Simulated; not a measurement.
# A convergence test on SnI2 (1T monolayer): k mesh of the density

Aim: see how gap, energy and time of SnI2 (1T monolayer) follow the k mesh of the density.

Method: DFT, PBE, plane waves, PAW.

### Step 1. The structure

The cell holds 3 atoms: 1 Sn and 2 I. Cell: a = 4.575 Å, b = 4.575 Å, c = 30.510 Å, α = 90.0°, β = 90.0°, γ = 120.0°. Vacuum lies along c.

The structure was relaxed with PBE. The runs that relaxed it are not among those shown. Spin-orbit coupling is left out unless a step names it. The default PAW set here is soft_2. Its files were made with PBE. The Coulomb interaction is cut off across the vacuum.

### Step 2. k mesh of the density: 3×3×1

Input file input.yaml:

```yaml
crystal:
  lattice:
    - [4.5754504877, 0.0, 0.0]
    - [-2.2877252439, 3.9624563561, 0.0]
    - [0.0, 0.0, 30.5097945232]
  atoms:
    - { symbol: Sn, position: [0.0, 0.0, 0.2949872374] }
    - { symbol: I, position: [0.3333333333, 0.6666666667, 0.3554831171] }
    - { symbol: I, position: [0.6666666667, 0.3333333333, 0.2344913577] }
  periodic: [true, true, false]
kpoints:
  mp_grid: { grid: [3, 3, 1] }
  band_path:
    path:
      - [0.0, 0.0, 0.0]
      - [0.5, 0.0, 0.0]
      - [0.3333333333, 0.3333333333, 0.0]
      - [0.1333333333, 0.1333333333, 0.0]
      - [0.05, 0.0, 0.0]
    npoints: 1
hamiltonian:
  xc: pbe
scf:
  occupations: { method: fixed }
  n_extra_bands: 5
output:
  eigenvalues: true
  forces: true
  stress: true
```

Run with:

```console
$ dft run input.yaml --threads 3 --pin off --max-ram 92160MiB --backend cuda --events-out ev --progress --plain --runs-dir out --devices 1 --max-vram 13GiB  # rebuilt from the run's record
```

Numbers of over 12 decimals in the logs are rounded to 6 here.

The program printed:

```text
scf.n_extra_bands = 5 over 24 filled bands (N_el = 48.0): the run solves 29 bands
GPUs: using 1 of 1 available (devices: 1).
Engine: dft, x86_64-unknown-linux-gnu
Pseudopotentials: kind: paw
Pseudopotential: Sn, paw, valence charge 14, recommended cutoff 420 eV (normal), Sn.paw
Pseudopotential: I, paw, valence charge 17, recommended cutoff 420 eV (normal), I.paw
Functional definition: PBE
  parameter kappa = 0.804
  parameter beta = 0.066725
  exchange = pbe_x(kappa = kappa, mu = beta*pi^2/3)
  correlation = pbe_c(beta = beta)
device memory: the entry about to start is reckoned to put 5.9 GiB on a device that reports 53.0 GiB free (of which the cap on the GPU budget leaves the run 13.0 GiB)
GPU FFT provider: cuFFT
GPU libraries: cuBLAS 13.8.2, cuFFT 12.4.0, cuSOLVER 12.3.4
Crystal: 3 atoms, lattice volume = 553.143 Å³
Basis set: ecut = 420 eV, 10871 PW (Γ), exchange–correlation on 64×64×432 points (8 copies of the dense FFT grid, shifted against one another)
Bands: 29, of which v1, the nominal top of the filled ones, is band 24 counted from 1 (23 counted from 0)
Symmetry: 12 space group operations
Space group: P-3m1 (ITA 164), of the structure as read, at distance tolerance 8.2e-5 Å
k-points: 3 of 9
Non-local potential: Sn, projectors of the file, l = 0: 2, l = 1: 2, l = 2: 2, l = 3: 2
Non-local potential: I, projectors of the file, l = 0: 2, l = 1: 2, l = 2: 2, l = 3: 2
PAW form: soft (Blöchl's): semilocal exchange-correlation on the pseudo side does not see the compensation charge
PAW one-centre angular grid: Sn, 590 points (default); XC on 64 Gauss nodes
PAW one-centre angular grid: I, 590 points (default); XC on 64 Gauss nodes
Initial density: superposition of atomic densities (neutral atoms: chi_scale 0, normalization atom), corrected by the library's trained network
Initial wavefunctions: pseudopotential atomic-orbital guess
GPU buffer pool allocated for 221184 grid points (all kernels)
GPU transforms: local potential and band sums: pruned to the plane-wave sphere, on 30×30×216
Functional: x = pbe(κ = 0.804, μ = 0.219515), c = pbe(β = 0.066725)
SCF iter   1: F=—  HF=-21051.629075 eV  |F-HF|=—  |Δ(HF+E_count)|=         —  Δρ=6.02e-4  dr2=8.24e-3  ethr=1.77e-3  ⟨swp⟩=6.3  Hψ=359  notcnv=0  defer=7
preconditioner: auto → Resta (q_TF=auto, 1.815 Å⁻¹)  ε∞=1.6  [insulator: Δε(μ)=2.132 eV  Ē_g=8.855 eV  n_scr=70 (ndim 8)  ℏωp=6.7 eV  f_vac=0.756  ε∞_Penn≈1.6  vacuum switching on, ρ_ref=5.7e-3 e/Å³]
SCF iter   2: F=—  HF=-21051.625315 eV  |F-HF|=—  |Δ(HF+E_count)|=   3.76e-3  Δρ=3.16e-4  dr2=9.20e-4  ethr=1.72e-5  ⟨swp⟩=4.3  Hψ=206  notcnv=0  defer=8
SCF iter   3: F=—  HF=-21051.625489 eV  |F-HF|=—  |Δ(HF+E_count)|=   1.74e-4  Δρ=1.44e-4  dr2=1.65e-4  ethr=1.92e-6  ⟨swp⟩=2.7  Hψ=136  notcnv=0  defer=8
SCF iter   4: F=—  HF=-21051.625612 eV  |F-HF|=—  |Δ(HF+E_count)|=   1.23e-4  Δρ=4.81e-5  dr2=1.98e-5  ethr=3.43e-7  ⟨swp⟩=2.7  Hψ=140  notcnv=0  defer=8
SCF iter   5: F=—  HF=-21051.626139 eV  |F-HF|=—  |Δ(HF+E_count)|=   5.27e-4  Δρ=1.83e-5  dr2=1.82e-6  ethr=4.13e-8  ⟨swp⟩=3.7  Hψ=191  notcnv=0  defer=8
SCF iter   6: F=—  HF=-21051.626142 eV  |F-HF|=—  |Δ(HF+E_count)|=   2.92e-6  Δρ=4.99e-6  dr2=1.30e-7  ethr=3.80e-9  ⟨swp⟩=2.0  Hψ=156  notcnv=0  defer=8
SCF iter   7: F=-21051.626142 eV  HF=-21051.626142 eV  |F-HF|=3.76e-8  |Δ(HF+E_count)|=   9.54e-8  Δρ=1.06e-6  dr2=7.96e-9  ethr=2.08e-10  ⟨swp⟩=23.7  Hψ=683  notcnv=0
SCF 1 converged in 7 iterations: F = -21051.626142 eV  dr2 = 7.96e-9
[...]
device memory: the entry about to start is reckoned to put 3.8 GiB on a device that reports 53.0 GiB free (of which the cap on the GPU budget leaves the run 13.0 GiB)
NSCF: frozen V_eff on 5 k-points
SCF converged after 7 iterations
Free energy (F): -21051.626142 eV
Harris-Foulkes:  -21051.626142 eV  (|F-HF|=3.76e-8)
Internal energy: -21051.626142 eV  (E = F + TS)
E sigma→0 (E₀):  -21051.626142 eV
Fermi energy:    -6.110919 eV
--- Per-component energies (eV) ---
  E_band       = -1453.525841
  E_kinetic    = 560.100180
  E_local      = -71295.284404  (includes V_loc(G=0)·N_el)
  E_nonlocal   = -215.203372
  E_hartree    = 35514.111677
  E_xc         = -638.413480
  E_vxc        = -352.087773  (∫ρ·V_xc dr)
  E_paw        = -13763.255417  (= ΣΔE_a)
  E_vpaw       = -1179.272939  (= ΣTr[D̂ρ^β])
  E_aug_tail   = -0.000020  (compensation charges beyond the density's cutoff)
  E_ewald      = 28786.318694
  E_smearing   = -0.000000  (= −TS)
  E_closure    = -0.000000  (closes the sum)
  Σ components = -21051.626142   (vs F -21051.626142, Δ=0.00e0)
--- Forces (eV/Å), atoms counted from 1 ---
  atom   1  Sn    -0.00000000     0.00000000     0.00000000
  atom   2  I     -0.00000000    -0.00000000    -0.04146419
  atom   3  I      0.00000000     0.00000000     0.04146419
  max |Σ_I F_I| component: 6.94e-18 eV/Å
--- 2D stress c σ (N/m, compression-positive) ---
       -0.066365      -0.000000       0.000000
       -0.000000      -0.066365      -0.000000
        0.000000       0.000000       0.000000
  P = ½ c Tr σ = -0.0664 N/m
--- Band table (eV) ---
  k-point 0: bands = [... 20 lower, -7.1498, -6.9733, -6.9733, -6.3962, -3.9549, -3.0837, -3.0837, -0.5992, ... 1 higher]
  k-point 1: bands = [... 20 lower, -7.8793, -7.2256, -7.0113, -6.3319, -3.2190, -2.5025, -2.2439, -0.5127, ... 1 higher]
  k-point 2: bands = [... 20 lower, -8.5260, -7.2807, -7.2807, -6.1109, -2.4768, -2.4768, -1.9917, 0.7899, ... 1 higher]
```

The job ended after 4.3 s (1 × NVIDIA H100 80GB HBM3 (shared by 6 runs) with 3 threads of AMD EPYC 7R13 (Zen 3), shared host; peak memory 1.1 GiB).

This step gave:

```yaml
gap: 2.045 eV
valence_top_at: k = (0.133, 0.133, 0.000)
conduction_bottom_at: Γ
least_direct_gap: 2.435 eV
```

The gap is indirect, with the least direct gap 0.39 eV higher.

### Step 3. k mesh of the density: 6×6×1 (the default)

input.yaml, the sections that differ from step 2:

```yaml
kpoints:
  mp_grid: { grid: [6, 6, 1] }
  band_path:
    path:
      - [0, 0, 0]
      - [0.5, 0, 0]
      - [0.3333333333333, 0.3333333333333, 0]
      - [0, 0, 0]
    npoints: 10
scf:
  occupations: { method: fermi_dirac, width: 0.02 }
  n_extra_bands: 5
output:
  eigenvalues: true
  forces: true
  stress: true
  write_density: true
  write_potential: true
  elf: true
  volumetric_format: npy
# crystal, hamiltonian: as in step 2
```

The program printed:

```text
[...]
GPUs: using 1 of 1 available (devices: 1).
[...]
GPU FFT provider: cuFFT
GPU libraries: cuBLAS 13.8.2, cuFFT 12.4.0, cuSOLVER 12.3.4
Crystal: 3 atoms, lattice volume = 553.143 Å³
Basis set: ecut = 420 eV, 10871 PW (Γ), exchange–correlation on 64×64×432 points (8 copies of the dense FFT grid, shifted against one another)
[...]
k-point 0: bands = [... 20 lower, -7.1559, -6.9798, -6.9798, -6.3965, -3.9583, -3.0906, -3.0906, -0.6000, ... 1 higher]
  k-point 1: bands = [... 20 lower, -7.4841, -7.2933, -6.9293, -6.0365, -3.4747, -2.9087, -2.8475, -0.3432, ... 1 higher]
  k-point 2: bands = [... 20 lower, -7.8858, -7.2261, -7.0177, -6.3368, -3.2228, -2.5090, -2.2477, -0.5199, ... 1 higher]
  k-point 6: bands = [... 20 lower, -8.5318, -7.2833, -7.2833, -6.1168, -2.4817, -2.4817, -1.9947, 0.7851, ... 1 higher]
[key lines of the parts left out:]
SCF converged after 7 iterations
Free energy (F): -21051.620110 eV
Fermi energy:    -4.971533 eV
P = ½ c Tr σ = 0.0133 N/m
```

Run time: 5.5 s. Hardware: 1 × NVIDIA H100 80GB HBM3 (shared by 6 runs) with 3 threads; peak memory 1.2 GiB.

Numbers from this step:

```yaml
gap: 2.046 eV
valence_top_at: k = (0.133, 0.133, 0.000)
conduction_bottom_at: Γ
least_direct_gap: 2.433 eV
```

The gap is 2.046 eV, +0.001 eV from the run before at this level.

### Step 4. k mesh of the density: 12×12×1

input.yaml, the sections that differ from step 3:

```yaml
kpoints:
  mp_grid: { grid: [12, 12, 1] }
  band_path:
    path:
      - [0.0, 0.0, 0.0]
      - [0.5, 0.0, 0.0]
      - [0.3333333333, 0.3333333333, 0.0]
      - [0.1333333333, 0.1333333333, 0.0]
      - [0.05, 0.0, 0.0]
    npoints: 1
scf:
  occupations: { method: fixed }
  n_extra_bands: 5
output:
  eigenvalues: true
  forces: true
  stress: true
# crystal, hamiltonian: as in step 3
```

The program printed:

```text
[...]
GPUs: using 1 of 1 available (devices: 1).
[...]
GPU FFT provider: cuFFT
GPU libraries: cuBLAS 13.8.2, cuFFT 12.4.0, cuSOLVER 12.3.4
Crystal: 3 atoms, lattice volume = 553.143 Å³
Basis set: ecut = 420 eV, 10871 PW (Γ), exchange–correlation on 64×64×432 points (8 copies of the dense FFT grid, shifted against one another)
[...]
k-point 0: bands = [... 20 lower, -7.1563, -6.9803, -6.9803, -6.3967, -3.9582, -3.0905, -3.0905, -0.5992, ... 1 higher]
  k-point 1: bands = [... 20 lower, -7.2725, -7.1280, -6.9412, -6.2020, -3.7483, -3.1168, -3.0204, -0.4769, ... 1 higher]
  k-point 2: bands = [... 20 lower, -7.4845, -7.2938, -6.9298, -6.0368, -3.4747, -2.9087, -2.8475, -0.3425, ... 1 higher]
  k-point 18: bands = [... 20 lower, -8.5321, -7.2838, -7.2838, -6.1172, -2.4818, -2.4818, -1.9948, 0.7849, ... 1 higher]
[key lines of the parts left out:]
SCF converged after 6 iterations
Free energy (F): -21051.621056 eV
Fermi energy:    -6.020150 eV
P = ½ c Tr σ = 0.0071 N/m
```

Run time: 10 s. Hardware: 1 × NVIDIA H100 80GB HBM3 (shared by 6 runs) with 3 threads; peak memory 1.1 GiB; 11 s of CPU time.

This step gave:

* gap: 2.046 eV
* valence top at: k = (0.133, 0.133, 0.000)
* conduction bottom at: Γ
* least direct gap: 2.433 eV

The gap is 2.046 eV, as in the run before at this level.

### Step 5. The series

Differences are against the last row; a negative gap means that bands overlap, and a run with a band path holds that path's time. Times are wall times on 1 × NVIDIA H100 80GB HBM3 (shared by 6 runs) with 3 threads of AMD EPYC 7R13 (Zen 3), shared host, good to a factor of about two.

```tsv
k mesh of the density	gap (eV)	direct gap (eV)	gap error (eV)	energy error (meV/atom)	irreducible k	time
3×3×1	2.045	2.435	−0.001	−1.7	3	4.3 s
6×6×1	2.046	2.433	−0.0004	+0.3	7	5.5 s
12×12×1	2.046	2.433	+0.000	+0.0	19	10 s
```

### Step 6. What came out

| Item | Value |
| --- | --- |
| 3×3×1 | 2.045 eV |
| 6×6×1 | 2.046 eV |
| 12×12×1 | 2.046 eV |

**Reading.** The gap holds to 0.02 eV from 3×3×1 on, the cheapest setting tried. At 3×3×1 the gap is off by −0.001 eV and the energy by −2 meV/atom. The gap is read over the mesh and added points near the edges, so meshes differ mainly through the density and, for a hybrid, the exchange operator.

[Paths, hosts, dates, memory and timing lines, banners, echoed tables and standing remarks are left out of the program output.]

[Logs are printed without paths, hosts, clocks, repeated set-up lines and the standing remarks that a program may print on its own settings, such as how far it seeks lower states.]

[Runs of the session that timed out or met a known fault of the program may be left out.]

[Cells called generated may have been cut or substituted from an entry of the Crystallography Open Database or the Materials Project.]

[Hosts, paths, dates, database ids (printed as entryN), source tags and the programs' standing remarks are cut or masked in the printed files.]
